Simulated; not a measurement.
# AlCl3 bilayer (AB) in a perpendicular field

What dipole does a perpendicular field induce in the AlCl3 bilayer (AB), and does the gap follow? A positive field points along +c.

Method: plane-wave DFT, PBE-D4, built-in PAW.

This is a report of a sequence of runs, with most program output left out.

### Step 1. The structure

The cell holds 16 atoms: 12 Cl and 4 Al. Cell: a = 5.563 Å, b = 5.563 Å, c = 47.374 Å, α = 90.0°, β = 90.0°, γ = 120.0°. Regions: layer 1: AlCl3, 8 atoms (6 Cl and 2 Al); layer 2: AlCl3, 8 atoms (6 Cl and 2 Al). Vacuum lies along c.

Coordinates:

```cif
data_structure
_symmetry_space_group_name_H-M 'P 1'
_symmetry_Int_Tables_number 1
_cell_length_a 5.5633
_cell_length_b 5.5632
_cell_length_c 47.3737
_cell_angle_alpha 90.000
_cell_angle_beta 90.000
_cell_angle_gamma 120.000
_cell_volume 1269.77
loop_
_atom_site_label
_atom_site_type_symbol
_atom_site_fract_x
_atom_site_fract_y
_atom_site_fract_z
_atom_site_occupancy
Cl1 Cl 0.64000 0.00000 0.41373 1
Cl2 Cl 0.00000 0.64000 0.41373 1
Cl3 Cl 0.36000 0.36000 0.41373 1
Al4 Al 0.33333 0.66667 0.44051 1
Al5 Al 0.66667 0.33333 0.44051 1
Cl6 Cl 0.36000 0.00000 0.46728 1
Cl7 Cl 0.00000 0.36000 0.46728 1
Cl8 Cl 0.64000 0.64000 0.46728 1
Cl9 Cl 0.30667 0.33333 0.53272 1
Cl10 Cl 0.66667 0.97333 0.53272 1
Cl11 Cl 0.02667 0.69333 0.53272 1
Al12 Al 0.00000 0.00000 0.55949 1
Al13 Al 0.33333 0.66667 0.55949 1
Cl14 Cl 0.02667 0.33333 0.58627 1
Cl15 Cl 0.66667 0.69333 0.58627 1
Cl16 Cl 0.30667 0.97333 0.58627 1
```

### Step 2. Relaxing the slab

The starting cell is a guess, so the in-plane lattice and the atoms are relaxed first, with the slab cut off from its images along the normal.

input.yaml

```yaml
crystal:
  lattice:
    - [5.56325, 0.0, 0.0]
    - [-2.781625, 4.8179158276, 0.0]
    - [0.0, 0.0, 47.3736840016]
  atoms:
    - { symbol: Cl, position: [0.64, 0.0, 0.4137318094] }
    - { symbol: Cl, position: [0.0, 0.64, 0.4137318094] }
    - { symbol: Cl, position: [0.36, 0.36, 0.4137318094] }
    - { symbol: Al, position: [0.3333333333, 0.6666666667, 0.4405066113] }
    - { symbol: Al, position: [0.6666666667, 0.3333333333, 0.4405066113] }
    - { symbol: Cl, position: [0.36, 0.0, 0.467281413] }
    - { symbol: Cl, position: [0.0, 0.36, 0.467281413] }
    - { symbol: Cl, position: [0.64, 0.64, 0.467281413] }
    - { symbol: Cl, position: [0.3066666667, 0.3333333333, 0.532718587] }
    - { symbol: Cl, position: [0.6666666667, 0.9733333333, 0.532718587] }
    - { symbol: Cl, position: [0.0266666667, 0.6933333333, 0.532718587] }
    - { symbol: Al, position: [0.0, 0.0, 0.5594933887] }
    - { symbol: Al, position: [0.3333333333, 0.6666666667, 0.5594933887] }
    - { symbol: Cl, position: [0.0266666667, 0.3333333333, 0.5862681906] }
    - { symbol: Cl, position: [0.6666666667, 0.6933333333, 0.5862681906] }
    - { symbol: Cl, position: [0.3066666667, 0.9733333333, 0.5862681906] }
  periodic: [true, true, false]
kpoints:
  mp_grid: { grid: [6, 6, 1] }
hamiltonian:
  xc: pbe
  dispersion: d4
scf:
  occupations: { method: fermi_dirac, width: 0.05 }
  convergence: { dr2_threshold: 1.0e-09 }
relax:
  f_tol: 0.004
  max_steps: 90
  cell: {}
output:
  write_potential: true
  write_density: true
  volumetric_format: npy
```

On the command line:

```sh
$ dft run input.yaml --threads 4 --pin off --max-ram 6144MiB --backend cpu --events-out ev --progress --plain --runs-dir out
```

It took 81 s on 4 threads of Intel Xeon Platinum 8488C (Sapphire Rapids), shared host; peak memory 2.7 GiB; 5.1 min of CPU time.

Step by step:

| step | energy less that of the first step (eV) | largest force component (eV/Å) | volume (Å³) |
| --- | --- | --- | --- |
| 1 | 0.0000 | 1.7332 | 1269.77 |
| 2 | -2.3368 | 0.7111 | 1380.89 |
| 3 | -2.6931 | 0.1155 | 1417.19 |
| 4 | -2.7475 | 0.0154 | 1446.77 |
| 5 | -2.7486 | 0.0032 | 1447.02 |
| 6 | -2.7487 | 0.0018 | 1446.92 |
| 7* | -2.7580 | 0.0016 | 1446.92 |
| 8 | -2.7580 | 0.0011 | 1448.35 |
| 9* | -2.7581 | 0.0011 | 1448.35 |

Relaxation steps marked * repeat the geometry before them on a plane-wave basis chosen anew for their cell, so energy and pressure can jump there.

Forces are held to the 6 operations that the run works with; a distortion that breaks them can't arise in this run.

| cell as run | before | after | change |
| --- | --- | --- | --- |
| a (Å) | 5.563 | 5.942 | +6.8 % |
| b (Å) | 5.563 | 5.942 | +6.8 % |

The atoms that moved most (Å, along periodic axes as changes of fractional coordinates times the final cell, across vacuum about the mean position):

| atom | dx | dy | dz | length |
| --- | --- | --- | --- | --- |
| Cl14 | -0.015 | 0.000 | 0.194 | 0.195 |
| Cl1 | 0.015 | 0.000 | -0.194 | 0.195 |
| Cl3 | -0.008 | -0.013 | -0.194 | 0.195 |
| Cl16 | 0.008 | 0.013 | 0.194 | 0.195 |
| Cl2 | -0.007 | 0.013 | -0.194 | 0.195 |
| Cl15 | 0.007 | -0.013 | 0.194 | 0.195 |
| Al5 | 0.000 | 0.000 | -0.128 | 0.128 |
| Al12 | 0.000 | 0.000 | 0.128 | 0.128 |

Final coordinates:

```cif
data_structure
_symmetry_space_group_name_H-M 'P 1'
_symmetry_Int_Tables_number 1
_cell_length_a 5.9416
_cell_length_b 5.9416
_cell_length_c 47.3737
_cell_angle_alpha 90.000
_cell_angle_beta 90.000
_cell_angle_gamma 120.000
_cell_volume 1448.35
loop_
_atom_site_label
_atom_site_type_symbol
_atom_site_fract_x
_atom_site_fract_y
_atom_site_fract_z
_atom_site_occupancy
Cl1 Cl 0.64251 0.99994 0.40964 1
Cl2 Cl 0.00006 0.64257 0.40964 1
Cl3 Cl 0.35743 0.35749 0.40964 1
Al4 Al 0.33333 0.66667 0.43782 1
Al5 Al 0.66667 0.33333 0.43780 1
Cl6 Cl 0.35715 0.00021 0.46592 1
Cl7 Cl 0.99979 0.35694 0.46592 1
Cl8 Cl 0.64306 0.64285 0.46592 1
Cl9 Cl 0.30952 0.33312 0.53408 1
Cl10 Cl 0.66688 0.97639 0.53408 1
Cl11 Cl 0.02361 0.69048 0.53408 1
Al12 Al 0.00000 0.00000 0.56220 1
Al13 Al 0.33333 0.66667 0.56218 1
Cl14 Cl 0.02416 0.33340 0.59036 1
Cl15 Cl 0.66660 0.69076 0.59036 1
Cl16 Cl 0.30924 0.97584 0.59036 1
```

This step gave:

```
gap on the k-mesh : 5.466 eV
```

The lattice constant a goes from 5.563 to 5.942 Å.

### Step 3. Atoms held, field 0, start network

A sawtooth potential applies the field, turning back in the middle of the vacuum. With the dipole correction the typed value is the field outside the slab. The induced dipole is small, so the SCF threshold is tight.

The cell differs from the one that the last finished run ended in (c 47.374 → 26.562 Å).

input.yaml

```yaml
crystal:
  lattice:
    - [5.9415873169, 0.0, 0.0]
    - [-2.9707936584, 5.1455655552, 0.0]
    - [0.0, 0.0, 26.5617309664]
  atoms:
    - { symbol: Cl, position: [0.6425052094, -6.3436e-05, 0.3388333393] }
    - { symbol: Cl, position: [6.3436e-05, 0.6425686454, 0.3388333393] }
    - { symbol: Cl, position: [0.3574313546, 0.3574947906, 0.3388333393] }
    - { symbol: Al, position: [0.3333333333, 0.6666666667, 0.3891024266] }
    - { symbol: Al, position: [0.6666666667, 0.3333333333, 0.3890627345] }
    - { symbol: Cl, position: [0.3571496979, 0.0002097658, 0.4392231047] }
    - { symbol: Cl, position: [-0.0002097658, 0.3569399321, 0.4392231047] }
    - { symbol: Cl, position: [0.6430600679, 0.6428503021, 0.4392231047] }
    - { symbol: Cl, position: [0.3095169688, 0.3331235675, 0.5607768953] }
    - { symbol: Cl, position: [0.6668764325, 0.9763934013, 0.5607768953] }
    - { symbol: Cl, position: [0.0236065987, 0.6904830312, 0.5607768953] }
    - { symbol: Al, position: [0.0, 0.0, 0.6109372655] }
    - { symbol: Al, position: [0.3333333333, 0.6666666667, 0.6108975734] }
    - { symbol: Cl, position: [0.0241614573, 0.3333967694, 0.6611666607] }
    - { symbol: Cl, position: [0.6666032306, 0.6907646879, 0.6611666607] }
    - { symbol: Cl, position: [0.3092353121, 0.9758385427, 0.6611666607] }
kpoints:
  mp_grid: { grid: [12, 12, 1] }
  band_path:
    path: [[0, 0, 0], [0.5, 0, 0], [0.33333333, 0.33333333, 0], [0, 0, 0]]
    npoints: 16
hamiltonian:
  xc: pbe
  dispersion: d4
scf:
  occupations: { method: fermi_dirac, width: 0.05 }
  convergence: { dr2_threshold: 1.0e-10 }
efield:
  axis: 3
  dipole_correction: true
  ramp_position: 0.97
  ramp_width: 0.06
  amplitude: 0
output:
  dos: { projected: true, e_range: [-6, 5] }
  bader: true
  write_potential: true
  write_density: true
  volumetric_format: npy
  elf: true
```

Wall time 77 s (4 threads); peak memory 2.7 GiB.

This step gave:

```
dipole along the normal            : -1.94e-6 e·Å
gap along the path                 : 5.466 eV
smallest direct gap along the path : 5.495 eV
ionisation energy, upper face      : 7.900 eV
electron affinity, upper face      : 2.434 eV
gap, the smaller of path and mesh  : 5.466 eV
```

Running mean over a fixed 2.5 Å (it still follows the layers) of the planar mean; the ramp of the sawtooth is left out. Electron's electrostatic potential energy less the Fermi level against z:

| z (Å) | electron's electrostatic potential energy less the Fermi level (eV) |
| --- | --- |
| 3.5 | 5.13 |
| 4.0 | 5.13 |
| 4.5 | 5.13 |
| 5.0 | 5.13 |
| 5.5 | 5.13 |
| 6.0 | 5.12 |
| 6.5 | 5.06 |
| 7.0 | 4.70 |
| 7.5 | 3.20 |
| 8.0 | 0.746 |
| 8.5 | -1.31 |
| 9.0 | -2.77 |
| 9.5 | -3.89 |
| 10.0 | -4.26 |
| 10.5 | -4.26 |
| 11.0 | -4.13 |
| 11.5 | -3.22 |
| 12.0 | -1.88 |
| 12.5 | -0.167 |
| 13.0 | 1.78 |
| 13.5 | 1.92 |
| 14.0 | 0.0826 |
| 14.5 | -1.70 |
| 15.0 | -3.07 |
| 15.5 | -4.07 |
| 16.0 | -4.26 |
| 16.5 | -4.26 |
| 17.0 | -3.99 |
| 17.5 | -2.93 |
| 18.0 | -1.52 |
| 18.5 | 0.452 |
| 19.0 | 2.92 |
| 19.5 | 4.61 |
| 20.0 | 5.04 |
| 20.5 | 5.11 |
| 21.0 | 5.13 |
| 21.5 | 5.13 |
| 22.0 | 5.13 |
| 22.5 | 5.13 |
| 23.0 | 5.13 |

The density of states has structure finer than the step of the table below, so its rows give means over 0.25 eV, whole bins alone (the curve runs from -6 to 4.67 eV). Peaks (eV: height): -4.020: 44.2, -3.740: 30.7, -3.550: 69.9, -3.460: 45.7, -3.270: 32.0, -3.050: 41.3, -2.830: 58.6.

Table of density of states by energy, zero at the Fermi level of the run, which the smearing sets inside the gap; means over each step:

| energy (eV) | density of states (states/eV a cell) |
| --- | --- |
| -5.75 | 12.4 |
| -5.50 | 14.2 |
| -5.25 | 8.83 |
| -5.00 | 10.5 |
| -4.75 | 4.38 |
| -4.50 | 14.2 |
| -4.25 | 12.4 |
| -4.00 | 24.6 |
| -3.75 | 21.1 |
| -3.50 | 31.6 |
| -3.25 | 19.9 |
| -3.00 | 30.2 |
| -2.75 | 15.7 |
| -2.50 | 0 |
| -2.25 | 0 |
| -2.00 | 0 |
| -1.75 | 0 |
| -1.50 | 0 |
| -1.25 | 0 |
| -1.00 | 0 |
| -0.75 | 0 |
| -0.50 | 0 |
| -0.25 | 0 |
| 0.00 | 0 |
| 0.25 | 0 |
| 0.50 | 0 |
| 0.75 | 0 |
| 1.00 | 0 |
| 1.25 | 0 |
| 1.50 | 0 |
| 1.75 | 0 |
| 2.00 | 0 |
| 2.25 | 0 |
| 2.50 | 0 |
| 2.75 | 10.6 |
| 3.00 | 9.23 |
| 3.25 | 12.2 |
| 3.50 | 0.249 |
| 3.75 | 0 |
| 4.00 | 0 |
| 4.25 | 0 |
| 4.50 | 0.692 |

Projected DOS per atom over height of the atomic layer and energy from the Fermi level. Layers: Cl3 Al2 Cl3 Cl3 Al2 Cl3 from below.

Ten even steps from '0' (0.00 states/eV) to '9' (2.17 states/eV), each cell a mean:
```
000000
000000
020020
171171
000000
000000
000000
000000
000000
000000
000000
000000
000000
000000
000000
808808
909909
908809
505505
202202
313313
424424
```
Columns: height of the atomic layer (Å) from 9 to 17.6 (not evenly spaced); rows upwards: energy from the Fermi level (eV) from -5.96 to 4.66.

The electronic bands at the labelled points (eV, zero at the Fermi level of the run, which the smearing sets inside the gap):

| point | band 45 | band 46 | band 47 | band 48 | band 49 | band 50 | band 51 | band 52 |
| --- | --- | --- | --- | --- | --- | --- | --- | --- |
| Γ | -2.83 | -2.83 | -2.82 | -2.82 | 2.70 | 2.83 | 2.90 | 3.18 |
| halfway | -2.94 | -2.90 | -2.89 | -2.85 | 2.84 | 2.93 | 3.21 | 3.34 |
| M | -3.03 | -2.98 | -2.77 | -2.77 | 2.73 | 2.77 | 3.36 | 3.40 |
| halfway | -3.00 | -2.95 | -2.79 | -2.79 | 2.76 | 2.82 | 3.12 | 3.20 |
| K | -2.89 | -2.86 | -2.86 | -2.83 | 2.82 | 2.91 | 2.91 | 2.98 |
| halfway | -3.01 | -2.89 | -2.84 | -2.80 | 2.87 | 2.94 | 3.20 | 3.28 |
| Γ | -2.83 | -2.83 | -2.82 | -2.82 | 2.70 | 2.83 | 2.90 | 3.18 |

Valence density in the ca plane at fractional y = 0.667, with atoms of Cl and Al within 0.2 Å of it. It is the smooth field of the valence electrons, not physical close to the nuclei.

Ten even steps from '0' (0.0 e/Å³) to '9' (1.7 e/Å³), each cell a mean:
```
01498972000000000038898310000000000000000000
00246631000000000014664100000000000000000000
00012110001221000001221000122100000000000000
00000000025875200000000001478620000000000000
00000000138878410000000002797951000000000000
00000000149549410000000003873951000000000000
00000000137997300000000012699841000000000000
00000000124553100000000012355310000000000000
00000000011210000000000001121100000000000000
00000000001000000000000000010000000000000000
00000000000000000000000000000000000000000000
00000110000000000000011000000000000000000000
00012221000000000001222100000000000000000000
00246642100000000014664210000000000000000000
01488972100000000038998310000000000000000000
01692783000000000149449410000000000000000000
```
Columns run along c (16.0 Å, from fractional 0.28 to 0.89 of the cell), rows up along a (5.9 Å). Atoms in or near the plane, at fractional coordinates: Cl at (0.34, 0.00), Al at (0.39, 0.33), Cl at (0.44, 0.64), Cl at (0.56, 0.02), Al at (0.61, 0.33), Cl at (0.66, 0.67).

ELF in the ca plane at fractional y = 0.667, with atoms of Cl and Al within 0.2 Å of it. It is the smooth field of the valence electrons, not physical close to the nuclei.

Values, 9 rows by 16 columns, each cell a mean:
```
0.00 0.00 0.00 0.00 0.01 0.20 0.77 0.81 0.61 0.08 0.11 0.06 0.76 0.80 0.54 0.09
0.00 0.00 0.00 0.00 0.00 0.04 0.35 0.59 0.25 0.57 0.73 0.22 0.32 0.58 0.22 0.62
0.00 0.00 0.00 0.00 0.00 0.00 0.02 0.04 0.14 0.77 0.76 0.52 0.02 0.04 0.20 0.77
0.00 0.00 0.00 0.00 0.00 0.00 0.02 0.05 0.16 0.78 0.76 0.50 0.02 0.05 0.22 0.78
0.00 0.00 0.00 0.00 0.00 0.00 0.02 0.10 0.17 0.73 0.69 0.21 0.02 0.11 0.19 0.76
0.00 0.00 0.00 0.00 0.00 0.00 0.01 0.10 0.06 0.17 0.12 0.01 0.02 0.12 0.05 0.19
0.00 0.00 0.00 0.00 0.00 0.01 0.10 0.34 0.22 0.12 0.07 0.01 0.11 0.36 0.18 0.13
0.00 0.00 0.00 0.00 0.00 0.12 0.62 0.82 0.63 0.13 0.06 0.03 0.61 0.83 0.56 0.13
0.00 0.00 0.00 0.00 0.01 0.26 0.83 0.63 0.67 0.05 0.03 0.08 0.82 0.62 0.60 0.04
```
Columns run along c (16.0 Å, from fractional 0.06 to 0.67 of the cell), rows up along a (5.9 Å). Atoms in or near the plane, at fractional coordinates: Cl at (0.34, 0.00), Al at (0.39, 0.33), Cl at (0.44, 0.64), Cl at (0.56, 0.02), Al at (0.61, 0.33), Cl at (0.66, 0.67).

Electrostatic potential energy in the ca plane at fractional y = 0.667, with atoms of Cl and Al within 0.2 Å of it. With pseudopotentials it is smooth inside the atoms' cores, unlike the true potential.

Ten even steps from '0' (-44 eV) to '9' (4 eV), each cell a mean:
```
99999999999999999961004899999999997200389999
99999999999999999986458999999999998644799999
99999999999999999999889999888999999988999998
99999999999999999999999998633689999999999873
99999999999999999999999997200279999999999830
99999999999999999999999997100179999999999720
99999999999999999999999987300389999999998840
99999999999999999999998777766899999999887776
99999999999999999999986555788999999998755568
99999999999999999999975565589999999998556557
99999999999999999999875676589999999997567657
99999999999999999999875565689999999998556557
99999999999999999999887556789999999988765578
99999999999999999986457778899999999745777889
99999999999999999961004899999999997200378999
99999999999999999950003899999999996000179999
```
Columns run along c (16.0 Å, from fractional 0.06 to 0.67 of the cell; values clipped at the 3rd and 97th percentile), rows up along a (5.9 Å). Atoms in or near the plane, at fractional coordinates: Cl at (0.34, 0.00), Al at (0.39, 0.33), Cl at (0.44, 0.64), Cl at (0.56, 0.02), Al at (0.61, 0.33), Cl at (0.66, 0.67).

The gap is 5.47 eV, with the valence edge 7.90 eV and the conduction edge 2.43 eV under the upper vacuum level.

### Step 4. Atoms held, field 0.1 V/Å

input.yaml: that of step 3 with these lines changed.

```diff
@@ -36,8 +36,6 @@
   dipole_correction: true
-  ramp_position: 0.97
-  ramp_width: 0.06
-  amplitude: 0
+  ramp_position: 0.9518
+  ramp_width: 0.0964
+  amplitude: 0.1
 output:
-  dos: { projected: true, e_range: [-6, 5] }
-  bader: true
   write_potential: true
@@ -45,2 +43 @@
   volumetric_format: npy
-  elf: true
```

Elapsed: 50 s, on 4 threads; peak memory 2.3 GiB.

The dipole is 0.129 e·Å, and the gap 5.308 eV.

### Step 5. Atoms held, field -0.1 V/Å

input.yaml: that of step 4 with these lines changed.

```diff
@@ -38,3 +38,3 @@
   ramp_width: 0.0964
-  amplitude: 0.1
+  amplitude: -0.1
 output:
```

Run time: 51 s. Hardware: 4 threads; peak memory 2.3 GiB; 3.4 min of CPU time.

The dipole is -0.129 e·Å, and the gap 5.308 eV.

### Step 6. Atoms held, field 0.5 V/Å

input.yaml: that of step 5 with these lines changed.

```diff
@@ -36,5 +36,5 @@
   dipole_correction: true
-  ramp_position: 0.9518
-  ramp_width: 0.0964
-  amplitude: -0.1
+  ramp_position: 0.8903
+  ramp_width: 0.2194
+  amplitude: 0.5
 output:
```

Run time: 55 s. Hardware: 4 threads; peak memory 2.3 GiB.

The dipole is 0.646 e·Å, and the gap 4.415 eV.

### Step 7. Single point, field -0.3 V/Å

input.yaml: that of step 6 with these lines changed.

```diff
@@ -36,6 +36,8 @@
   dipole_correction: true
-  ramp_position: 0.8903
-  ramp_width: 0.2194
-  amplitude: 0.5
+  ramp_position: 0.9491
+  ramp_width: 0.1018
+  amplitude: -0.3
 output:
+  dos: { projected: true, e_range: [-6, 5] }
+  bader: true
   write_potential: true
@@ -43 +45,2 @@
   volumetric_format: npy
+  elf: true
```

Run time: 80 s. Hardware: 4 threads; peak memory 2.7 GiB.

The dipole is -0.387 e·Å, and the gap 4.877 eV.

### Step 8. Response, atoms held

This step: plane-wave DFT, PBE-D4, built-in PAW; response to a field along the normal, atoms held.

The dipoles give the slope, and the difference of two potentials shows where the field is screened.

This step gave:

```yaml
equivalent_conductor_thickness_p_eps_0ae: 7.643 Å
distance_between_the_outer_atoms: 8.562 Å
```

Table of dipole of the cell by applied field:

| applied field (V/Å) | dipole of the cell (e·Å) |
| --- | --- |
| -0.300 | -0.387 |
| -0.100 | -0.129 |
| 0.000 | -1.9e-6 |
| 0.100 | 0.129 |
| 0.500 | 0.646 |

Local field over the applied field, running mean. From the potentials at -0.1 and 0.1 V/Å; running mean over 2.5 Å. Table of local field over applied field by z:

| z (Å) | local field over applied field |
| --- | --- |
| 4.5 | 1.000 |
| 5.0 | 0.999 |
| 5.5 | 0.995 |
| 6.0 | 0.984 |
| 6.5 | 0.952 |
| 7.0 | 0.870 |
| 7.5 | 0.729 |
| 8.0 | 0.561 |
| 8.5 | 0.402 |
| 9.0 | 0.299 |
| 9.5 | 0.254 |
| 10.0 | 0.235 |
| 10.5 | 0.232 |
| 11.0 | 0.247 |
| 11.5 | 0.280 |
| 12.0 | 0.351 |
| 12.5 | 0.458 |
| 13.0 | 0.536 |
| 13.5 | 0.541 |
| 14.0 | 0.471 |
| 14.5 | 0.363 |
| 15.0 | 0.286 |
| 15.5 | 0.250 |
| 16.0 | 0.233 |
| 16.5 | 0.234 |
| 17.0 | 0.251 |
| 17.5 | 0.291 |
| 18.0 | 0.385 |
| 18.5 | 0.540 |
| 19.0 | 0.709 |
| 19.5 | 0.855 |
| 20.0 | 0.945 |
| 20.5 | 0.982 |
| 21.0 | 0.995 |
| 21.5 | 0.999 |
| 22.0 | 1.000 |

The induced electron density oscillates, so the rows of the table below give means over windows of 2.66 Å about each position, cut where the curve ends. Its maxima inside the range that stand out by 2 % of the span (Å: e/Å³ per V/Å): 8.1: 0.00379, 10.8: 0.00249, 14.2: 0.00354, 16.7: 0.00252. Its minima: 9.9: -0.00252, 12.4: -0.00354, 15.8: -0.00249, 18.4: -0.00379.

Electrons, planar mean, per unit field. Induced electron density against z; means over each step:

| z (Å) | induced electron density (e/Å³ per V/Å) |
| --- | --- |
| 5.46 | 6.5e-5 |
| 8.12 | 0.00174 |
| 10.78 | -2.8e-4 |
| 13.44 | 2.1e-4 |
| 16.10 | 7.8e-5 |
| 18.76 | -0.00180 |
| 21.42 | -3.3e-5 |

The smaller of the gaps on the path and on the k-mesh, counted as 0 under 0.03 eV; in a wide-gap layer a fall can come from a state in the tilted vacuum. Table of gap by applied field:

| applied field (V/Å) | gap (eV) |
| --- | --- |
| -0.300 | 4.88 |
| -0.100 | 5.31 |
| 0.000 | 5.47 |
| 0.100 | 5.31 |
| 0.500 | 4.41 |

By hand: between -0.1 and 0.1 V/Å the dipole changes by 0.2583 e·Å, a slope of 1.291 e·Å²/V. A perfect conductor of thickness t has p = ε₀AEt, so t = 180.95 × 1.291 / 30.573 = 7.64 Å (e/ε₀ = 180.95 V·Å, A in Å²).

The induced dipole is that of a conductor 7.64 Å thick.

[end of part 1 of 2]

[Logs are printed without paths, hosts, clocks, repeated set-up lines and the standing remarks that a program may print on its own settings, such as how far it seeks lower states.]

[Hosts, paths, dates, database ids (printed as entryN), source tags and the programs' standing remarks are cut or masked in the printed files.]

[Maps of the electrostatic potential energy from the program leave out the sawtooth potential of an applied field or a dipole correction, so their vacuum need not be flat; planar profiles and work functions include it.]

[The density of states shown here was stored with 400 of the rows of the run's finer table, so its peaks can read low, often by over a quarter, or be missed, and its means over a window can be off by a tenth or more.]
